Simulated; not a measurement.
**Lattice dynamics of (GaN)3(MgO)1 [0001] superlattice, started as wurtzite**

How does (GaN)3(MgO)1 [0001] superlattice, started as wurtzite vibrate, and is this structure a minimum?

Program: an electronic-structure code. Level of theory: DFT PBE, scalar-relativistic, plane waves, PAW. Results are calculated unless marked as measured.

The structure was built from a prototype and need not be the compound's stable phase.

**1. Starting point**

It takes space group P3m1 (No. 156, trigonal). The conventional cell has a = 3.213 Å, b = 3.213 Å, c = 10.335 Å, α = 90.00°, β = 90.00°, γ = 120.00°. Nearest to Ga lie 1 N at 1.94 Å and 3 O at 1.96 Å. Ga has 4 N at 1.94 to 1.96 Å nearest. Mg has 1 O at 1.94 Å and 3 N at 1.96 Å nearest. Nearest to N lie 4 Ga at 1.94 to 1.96 Å. Nearest to N lie 4 Ga at 1.94 to 1.96 Å. Farther neighbours and most contacts between anions are not listed.

As a file:

```
Ga Mg N O
1.0
     3.21250    0.00000    0.00000
    -1.60625    2.78211    0.00000
     0.00000    0.00000   10.33500
Ga Mg N O
3 1 3 1
Cartesian
  0.0000 1.8547 0.0000
  1.6063 0.9274 2.5838
  0.0000 1.8547 5.1675
  1.6063 0.9274 7.7513
  0.0000 1.8547 1.9378
  1.6063 0.9274 4.5216
  0.0000 1.8547 7.1053
  1.6063 0.9274 9.6891
```

**2. Coarse relaxation**

The start is far from rest, so a relaxation with loose tolerances brings it close first.

input.yaml

```yaml
crystal:
  lattice:
    - [3.2125, 0.0, 0.0]
    - [-1.60625, 2.78211, 0.0]
    - [0.0, 0.0, 10.335]
  atoms:
    - { symbol: Ga, position: [0.333333, 0.666667, 0.0] }
    - { symbol: Ga, position: [0.666667, 0.333333, 0.25] }
    - { symbol: Ga, position: [0.333333, 0.666667, 0.5] }
    - { symbol: Mg, position: [0.666667, 0.333333, 0.75] }
    - { symbol: "N", position: [0.333333, 0.666667, 0.1875] }
    - { symbol: "N", position: [0.666667, 0.333333, 0.4375] }
    - { symbol: "N", position: [0.333333, 0.666667, 0.6875] }
    - { symbol: O, position: [0.666667, 0.333333, 0.9375] }
kpoints:
  mp_grid: { grid: [9, 9, 2] }
hamiltonian:
  xc: pbe
scf:
  occupations: { method: gaussian, width: 0.1 }
output:
  forces: true
  stress: true
  eigenvalues: true
relax:
  adjacent_minimum: "off"
  f_tol: 0.05
  max_steps: 80
  cell: { stress_tol: 0.5 }
```

Command:

```sh
$ dft run input.yaml --threads 8 --pin off --max-ram 14336MiB --backend cpu --events-out ev --progress --plain --runs-dir out
```

Numbers of over 12 decimals in the logs are rounded to 6 here.

Output:

```text
[...]
atoms:
    - { symbol: Ga, position: [0.333333, 0.666667, 0.00346582] }
    - { symbol: Ga, position: [0.666667, 0.333333, 0.254408] }
    - { symbol: Ga, position: [0.333333, 0.666667, 0.505521] }
    - { symbol: Mg, position: [0.666667, 0.333333, 0.734273] }
    - { symbol: N, position: [0.333333, 0.666667, 0.185314] }
    - { symbol: N, position: [0.666667, 0.333333, 0.436051] }
    - { symbol: N, position: [0.333333, 0.666667, 0.685624] }
    - { symbol: O, position: [0.666667, 0.333333, 0.945344] }
[key lines of the parts left out:]
SCF converged after 6 iterations
Free energy (F): -14995.203889 eV
Fermi energy:    9.188738 eV
P = ⅓ Tr σ = 0.3307 GPa (3.307 kbar)
```

Wall time 11 s (8 threads of Arm Neoverse V2, shared host); peak memory 0.53 GiB; 81 s of CPU time.

Step by step:

| step | energy less that of the first step (eV) | largest force component (eV/Å) | pressure (GPa) | volume (Å³) |
| --- | --- | --- | --- | --- |
| 1 | 0.0000 | 1.9579 | 9.32 | 92.37 |
| 2 | -0.2850 | 1.2827 | 3.61 | 95.27 |
| 3 | -0.4209 | 0.4008 | 0.45 | 97.49 |
| 4 | -0.4319 | 0.2144 | -0.02 | 97.97 |
| 5 | -0.4344 | 0.1552 | -0.08 | 98.32 |
| 6 | -0.4359 | 0.0250 | -0.01 | 98.22 |
| 7* | -0.4592 | 0.0243 | 0.33 | 98.22 |

Relaxation steps marked * repeat the geometry before them on a plane-wave basis chosen anew for their cell, so energy and pressure can jump there.

The run keeps the 6 symmetry operations that it works with, so distortions that break them were not tested.

| conventional cell, symmetrised | before | after | change |
| --- | --- | --- | --- |
| a (Å) | 3.213 | 3.290 | +2.4 % |
| b (Å) | 3.213 | 3.290 | +2.4 % |
| c (Å) | 10.335 | 10.481 | +1.4 % |
| volume (Å³/atom) | 11.55 | 12.28 | +6.3 % |

The atoms that moved most (Å, as changes of fractional coordinates times the final cell):

| atom | dx | dy | dz | length |
| --- | --- | --- | --- | --- |
| Mg4 | 0.000 | 0.000 | -0.165 | 0.165 |
| O8 | 0.000 | 0.000 | 0.082 | 0.082 |
| Ga3 | 0.000 | 0.000 | 0.058 | 0.058 |
| Ga2 | 0.000 | 0.000 | 0.046 | 0.046 |
| Ga1 | 0.000 | 0.000 | 0.036 | 0.036 |
| N5 | 0.000 | 0.000 | -0.023 | 0.023 |
| N7 | 0.000 | 0.000 | -0.020 | 0.020 |
| N6 | 0.000 | 0.000 | -0.015 | 0.015 |

This step gave:

```
pressure          : 0.3307 GPa
volume per atom   : 12.28 Å³
gap on the k-mesh : 0 eV
```

In this step the volume went from 11.55 to 12.28 Å³/atom.

**3. Relaxation**

The cell and atoms are relaxed, since residual forces and stress would shift the frequencies.

input.yaml

```yaml
crystal:
  lattice:
    - [3.2896010052, 0.0, 0.0]
    - [-1.6448005026, 2.8488780388, 0.0]
    - [0.0, 0.0, 10.4808176482]
  atoms:
    - { symbol: Ga, position: [0.3333333333, 0.6666666667, 0.003465817] }
    - { symbol: Ga, position: [0.6666666667, 0.3333333333, 0.2544075277] }
    - { symbol: Ga, position: [0.3333333333, 0.6666666667, 0.5055212161] }
    - { symbol: Mg, position: [0.6666666667, 0.3333333333, 0.7342730491] }
    - { symbol: "N", position: [0.3333333333, 0.6666666667, 0.1853142054] }
    - { symbol: "N", position: [0.6666666667, 0.3333333333, 0.4360505386] }
    - { symbol: "N", position: [0.3333333333, 0.6666666667, 0.6856240471] }
    - { symbol: O, position: [0.6666666667, 0.3333333333, 0.9453435991] }
kpoints:
  mp_grid: { grid: [12, 12, 4] }
hamiltonian:
  xc: pbe
scf:
  occupations: { method: gaussian, width: 0.1 }
output:
  forces: true
  stress: true
  eigenvalues: true
  write_density: true
  write_potential: true
  elf: true
  volumetric_format: npy
relax:
  adjacent_minimum: "off"
  f_tol: 0.005
  max_steps: 80
  cell: { stress_tol: 0.05 }
```

Output:

```text
[...]
Crystal: 8 atoms, lattice volume = 98.223 Å³
Basis set: ecut = 420 eV, 1967 PW (Γ), exchange–correlation on 48×48×144 points (8 copies of the dense FFT grid, shifted against one another)
Bands: 43, of which v1, the nominal top of the filled ones, is band 35 counted from 1 (34 counted from 0)
Symmetry: 6 space group operations
[...]
k-points: 69 of 576 (time reversal used)
[...]
SCF iter   1: F=—  HF=-14995.235664 eV  |F-HF|=—  |Δ(HF+E_count)|=         —  Δρ=8.10e-3  dr2=2.95e-1  ethr=1.77e-3  ⟨swp⟩=6.0  Hψ=12520  notcnv=0  defer=13
[...]
SCF iter   9: F=-14995.198913 eV  HF=-14995.198913 eV  |F-HF|=1.19e-8  |Δ(HF+E_count)|=   4.27e-9  Δρ=4.61e-6  dr2=2.41e-8  ethr=1.43e-10  ⟨swp⟩=12.8  Hψ=19750  notcnv=0
SCF 1 converged in 9 iterations: F = -14995.198913 eV  dr2 = 2.41e-8
[...]
relax step   1: F+E_penalty+E_count = -14995.19891316 eV  Δ(F+E_penalty+E_count) = +0.000e0 eV  max|allowed force component| = 3.201e-2 eV/Å  Δτ_max = 0.0000 Å  P = +0.346 GPa  Ω = 98.223 Å³  (9 SCF iters, dr2 threshold 1.00e-7 eV, accepted)
Crystal: 8 atoms, lattice volume = 98.351 Å³
[...]
SCF iter   5: F=-14995.198837 eV  HF=-14995.198837 eV  |F-HF|=7.78e-8  |Δ(HF+E_count)|=   1.02e-7  Δρ=1.16e-5  dr2=1.17e-7  ethr=4.85e-10  ⟨swp⟩=9.2  Hψ=20592  notcnv=0
SCF 2 converged in 5 iterations: F = -14995.198837 eV  dr2 = 1.17e-7
relax step   2: F+E_penalty+E_count = -14995.19883660 eV  Δ(F+E_penalty+E_count) = +7.656e-5 eV  max|allowed force component| = 2.244e-2 eV/Å  Δτ_max = 0.0016 Å  P = +0.142 GPa  Ω = 98.351 Å³  energy of the carried Pulay correction = -3.776e-4 eV  (5 SCF iters, dr2 threshold 3.40e-7 eV, accepted)
Crystal: 8 atoms, lattice volume = 98.450 Å³
[...]
SCF iter   6: F=-14995.198637 eV  HF=-14995.198637 eV  |F-HF|=1.99e-9  |Δ(HF+E_count)|=   7.09e-9  Δρ=4.61e-6  dr2=1.19e-8  ethr=7.88e-11  ⟨swp⟩=8.0  Hψ=17656  notcnv=0
SCF 3 converged in 6 iterations: F = -14995.198637 eV  dr2 = 1.19e-8
relax step   3: F+E_penalty+E_count = -14995.19863673 eV  Δ(F+E_penalty+E_count) = +1.999e-4 eV  max|allowed force component| = 7.944e-3 eV/Å  Δτ_max = 0.0022 Å  P = -0.033 GPa  Ω = 98.450 Å³  energy of the carried Pulay correction = -6.674e-4 eV  (6 SCF iters, dr2 threshold 5.52e-8 eV, accepted)
[...]
relax step   4: F+E_penalty+E_count = -14995.19872100 eV  Δ(F+E_penalty+E_count) = -8.427e-5 eV  max|allowed force component| = 9.369e-3 eV/Å  Δτ_max = 0.0010 Å  P = -0.008 GPa  Ω = 98.425 Å³  energy of the carried Pulay correction = -5.922e-4 eV  (6 SCF iters, dr2 threshold 3.94e-9 eV, accepted)
[...]
relax step   5: F+E_penalty+E_count = -14995.19875601 eV  Δ(F+E_penalty+E_count) = -3.501e-5 eV  max|allowed force component| = 2.871e-3 eV/Å  Δτ_max = 0.0009 Å  P = -0.003 GPa  Ω = 98.415 Å³  energy of the carried Pulay correction = -5.624e-4 eV  (6 SCF iters, dr2 threshold 5.49e-9 eV, accepted)
[...]
SCF iter   6: F=-14995.199491 eV  HF=-14995.199491 eV  |F-HF|=3.64e-12  |Δ(HF+E_count)|=  1.31e-10  Δρ=1.49e-7  dr2=1.50e-11  ethr=1.00e-12  ⟨swp⟩=6.3  Hψ=14917  notcnv=0
SCF 6 converged in 6 iterations: F = -14995.199491 eV  dr2 = 1.50e-11
relax step   6: F+E_penalty+E_count = -14995.19949104 eV  Δ(F+E_penalty+E_count) = -7.350e-4 eV  max|allowed force component| = 2.792e-3 eV/Å  Δτ_max = 0.0000 Å  P = +0.005 GPa  Ω = 98.415 Å³  stress off target by 5.31e-3 GPa  SCF on the basis re-selected at this cell (its energy is not comparable with the rows above)  (6 SCF iters)
[...]
SCF converged after 6 iterations
Free energy (F): -14995.199491 eV
[...]
Internal energy: -14995.189118 eV  (E = F + TS)
E sigma→0 (E₀):  -14995.194304 eV
Entropy (-TS):   -0.010373 eV (-1.297 meV/atom)
Fermi energy:    9.151447 eV
[...]
--- Forces (eV/Å), atoms counted from 1 ---
  atom   1  Ga     0.00000000    -0.00000000    -0.00278959
  atom   2  Ga     0.00000000     0.00000000     0.00175952
  atom   3  Ga    -0.00000000    -0.00000000    -0.00278447
  atom   4  Mg     0.00000000     0.00000000    -0.00002872
  atom   5  N      0.00000000    -0.00000000    -0.00031384
  atom   6  N     -0.00000000     0.00000000     0.00278635
  atom   7  N      0.00000000     0.00000000     0.00043801
  atom   8  O     -0.00000000    -0.00000000     0.00089112
  max |Σ_I F_I| component: 4.16e-5 eV/Å
--- Stress (GPa, compression-positive) ---
        0.004919       0.000000       0.000000
        0.000000       0.004919       0.000000
        0.000000       0.000000       0.005314
  P = ⅓ Tr σ = 0.0051 GPa (0.051 kbar)
--- Band table (eV; the first three rows and the last of 69) ---
  k-point 0: bands = [... 31 lower, 7.8098, 7.8987, 7.8987, 9.2278, 9.2278, 10.7509, 11.7813, 14.1785, ... 4 higher]
  k-point 1: bands = [... 31 lower, 7.8985, 7.8985, 8.4896, 9.2282, 9.2282, 10.6186, 11.7399, 14.2974, ... 4 higher]
  k-point 2: bands = [... 31 lower, 7.8983, 7.8983, 8.8712, 9.2286, 9.2286, 10.4485, 11.7064, 14.4221, ... 4 higher]
  k-point 68: bands = [... 31 lower, 5.7048, 7.2124, 7.2817, 7.5320, 12.4478, 12.6570, 14.2702, 14.3833, ... 4 higher]
--- Relaxed structure (5 steps of the walk, 5 accepted, 1 SCFs on fresh bases) ---
[...]
cell:  # Å, volume = 98.4146 Å³
    - [3.294238, 0.0, 0]
    - [-1.647119, 2.852894, 0]
    - [0, 0, 10.471736]
  atoms:
    - { symbol: Ga, position: [0.333333, 0.666667, 0.00302525] }
    - { symbol: Ga, position: [0.666667, 0.333333, 0.254174] }
    - { symbol: Ga, position: [0.333333, 0.666667, 0.505691] }
    - { symbol: Mg, position: [0.666667, 0.333333, 0.734124] }
    - { symbol: N, position: [0.333333, 0.666667, 0.185288] }
    - { symbol: N, position: [0.666667, 0.333333, 0.436135] }
    - { symbol: N, position: [0.333333, 0.666667, 0.686146] }
    - { symbol: O, position: [0.666667, 0.333333, 0.945417] }
```

Wall time 25 s (8 threads); peak memory 0.67 GiB.

Relaxation path:

| step | energy less that of the first step (eV) | largest force component (eV/Å) | pressure (GPa) | volume (Å³) |
| --- | --- | --- | --- | --- |
| 1 | 0.0000 | 0.0320 | 0.35 | 98.22 |
| 2 | 0.0001 | 0.0224 | 0.14 | 98.35 |
| 3 | 0.0003 | 0.0079 | -0.03 | 98.45 |
| 4 | 0.0002 | 0.0094 | -0.01 | 98.42 |
| 5 | 0.0002 | 0.0029 | 0.00 | 98.41 |
| 6* | -0.0006 | 0.0028 | 0.01 | 98.41 |

Relaxation steps marked * repeat the geometry before them on a plane-wave basis chosen anew for their cell, so energy and pressure can jump there.

Forces are held to the 6 operations that the run works with; a distortion that breaks them can't arise in this run.

| conventional cell, symmetrised | before | after | change |
| --- | --- | --- | --- |
| a (Å) | 3.290 | 3.294 | +0.1 % |
| b (Å) | 3.290 | 3.294 | +0.1 % |
| c (Å) | 10.481 | 10.472 | -0.1 % |
| volume (Å³/atom) | 12.28 | 12.30 | +0.2 % |

Final coordinates:

```
Ga Mg N O
1.0
     3.29424    0.00000    0.00000
    -1.64712    2.85289    0.00000
     0.00000    0.00000   10.47174
Ga Mg N O
3 1 3 1
Direct
  0.33333 0.66667 0.00303
  0.66667 0.33333 0.25417
  0.33333 0.66667 0.50569
  0.66667 0.33333 0.73412
  0.33333 0.66667 0.18529
  0.66667 0.33333 0.43613
  0.33333 0.66667 0.68615
  0.66667 0.33333 0.94542
```

Numbers from this step:

```yaml
pressure: 0.005050 GPa
volume_per_atom: 12.30 Å³
```

Electrostatic potential energy in the ac plane at fractional y = 0.333, with atoms of Ga and Mg and N and O within 0.2 Å of it. With pseudopotentials it is smooth inside the atoms' cores, unlike the true potential.

Ten even steps from '0' (-46 eV) to '9' (12 eV), each cell a mean:
```
88778888732112488
99888999731012489
99999999986667899
99999999999999999
99999999876667889
99999998620001478
99999998610000378
99999999864445789
99999999998889999
99999999999999999
99888999999999999
88778899998888999
98888899852113689
99999999720000489
99999999975345799
99999999887777899
99999987655555678
89999986555555557
89999987655555567
99999998876666789
99999999999999999
99999999999999999
88888899999999999
88777889987778998
```
Columns run along a (3.3 Å; values clipped at the 3rd and 97th percentile), rows up along c (10.5 Å). Atoms in or near the plane, at fractional coordinates: Ga at (0.67, 0.25), Mg at (0.67, 0.73), N at (0.67, 0.44), O at (0.67, 0.95).

ELF in the ac plane at fractional y = 0.333, with atoms of Ga and Mg and N and O within 0.2 Å of it. It is the smooth field of the valence electrons, not physical close to the nuclei.

Ten even steps from '0' (0.01) to '9' (0.86), each cell a mean:
```
31111236998668986
31111247997668986
21000125799999874
00000001234544321
12232100001221000
25676510244344310
48888730244334311
68888752012332103
56666643100000013
23333321100000011
11222111222222211
22222224678887753
42112258997668997
53112368985126998
42101247898889886
20000123455555543
11111112221111222
23343322100100122
46666532210000122
56777653222222223
45555432111111122
22333211000000001
11222111123333211
11222123678988753
```
Columns run along a (3.3 Å), rows up along c (10.5 Å). Atoms in or near the plane, at fractional coordinates: Ga at (0.67, 0.25), Mg at (0.67, 0.73), N at (0.67, 0.44), O at (0.67, 0.95).

Valence density in the ac plane at fractional y = 0.333, with atoms of Ga and Mg and N and O within 0.2 Å of it. It is the smooth field of the valence electrons, not physical close to the nuclei.

Ten steps, logarithmic in the rise over the least value, from '0' (0 e/Å³) to '9' (36 e/Å³), each cell a mean:
```
11010112345665421
00000011345665421
00000001123443210
00000000001111000
00000000001221000
00000000247886410
11111111257887410
11111110124543100
00111000000000000
00000000000000000
00000000000000000
11111111112222111
11111111234444321
10000012344554321
00000001233443211
00000000112222110
00000001235664211
00000011358997421
11111111246876321
11111111112221111
00010000000000000
00000000000000000
00000000000000000
01111101122332211
```
Columns run along a (3.3 Å), rows up along c (10.5 Å). Atoms in or near the plane, at fractional coordinates: Ga at (0.67, 0.25), Mg at (0.67, 0.73), N at (0.67, 0.44), O at (0.67, 0.95).

In this step the volume went from 12.28 to 12.30 Å³/atom.

**4. Tight relaxation**

Phonons need a cell at rest on their own settings, so the relaxation is repeated with tight tolerances on forces and stress, using the mesh and the filling of the phonon run that follows.

input.yaml

```yaml
crystal:
  lattice:
    - [3.2942383906, 0.0, 0.0]
    - [-1.6471191953, 2.8528941324, 0.0]
    - [0.0, 0.0, 10.4717358144]
  atoms:
    - { symbol: Ga, position: [0.3333333333, 0.6666666667, 0.0030252503] }
    - { symbol: Ga, position: [0.6666666667, 0.3333333333, 0.2541742666] }
    - { symbol: Ga, position: [0.3333333333, 0.6666666667, 0.5056910473] }
    - { symbol: Mg, position: [0.6666666667, 0.3333333333, 0.7341244692] }
    - { symbol: "N", position: [0.3333333333, 0.6666666667, 0.1852875073] }
    - { symbol: "N", position: [0.6666666667, 0.3333333333, 0.4361347293] }
    - { symbol: "N", position: [0.3333333333, 0.6666666667, 0.6861457941] }
    - { symbol: O, position: [0.6666666667, 0.3333333333, 0.9454169361] }
kpoints:
  mp_grid: { grid: [12, 12, 4] }
hamiltonian:
  xc: pbe
scf:
  occupations: { method: methfessel_paxton, width: 0.15 }
output:
  forces: true
  stress: true
  eigenvalues: true
relax:
  adjacent_minimum: "off"
  f_tol: 0.001
  max_steps: 60
  cell: { stress_tol: 0.01 }
```

Output:

```text
[...]
Crystal: 8 atoms, lattice volume = 98.415 Å³
Basis set: ecut = 420 eV, 1967 PW (Γ), exchange–correlation on 48×48×144 points (8 copies of the dense FFT grid, shifted against one another)
Bands: 43, of which v1, the nominal top of the filled ones, is band 35 counted from 1 (34 counted from 0)
Symmetry: 6 space group operations
[...]
k-points: 69 of 576 (time reversal used)
[...]
atoms:
    - { symbol: Ga, position: [0.333333, 0.666667, 0.00292984] }
    - { symbol: Ga, position: [0.666667, 0.333333, 0.254170] }
    - { symbol: Ga, position: [0.333333, 0.666667, 0.505736] }
    - { symbol: Mg, position: [0.666667, 0.333333, 0.734093] }
    - { symbol: N, position: [0.333333, 0.666667, 0.185239] }
    - { symbol: N, position: [0.666667, 0.333333, 0.436176] }
    - { symbol: N, position: [0.333333, 0.666667, 0.686243] }
    - { symbol: O, position: [0.666667, 0.333333, 0.945413] }
[key lines of the parts left out:]
SCF converged after 8 iterations
Free energy (F): -14995.194631 eV
Fermi energy:    9.147513 eV
P = ⅓ Tr σ = 0.0001 GPa (0.001 kbar)
```

The job ended after 23 s (8 threads; peak memory 0.67 GiB; 2.9 min of CPU time).

Little changed from the start: no atom moved by 0.005 Å and no cell edge by 0.1 %.

This step gave:

| Quantity | Value |
| --- | --- |
| pressure | 5.61e-5 GPa |

The largest force component left is 0.36 meV/Å and the pressure is 0.000 GPa, within the tolerances set. The cell now holds 12.30 Å³/atom.

(Part 1 of 2 ends here.)

[Logs are printed without paths, hosts, clocks, repeated set-up lines and the standing remarks that a program may print on its own settings, such as how far it seeks lower states.]

[Hosts, paths, dates, database ids (printed as entryN), source tags and the programs' standing remarks are cut or masked in the printed files.]
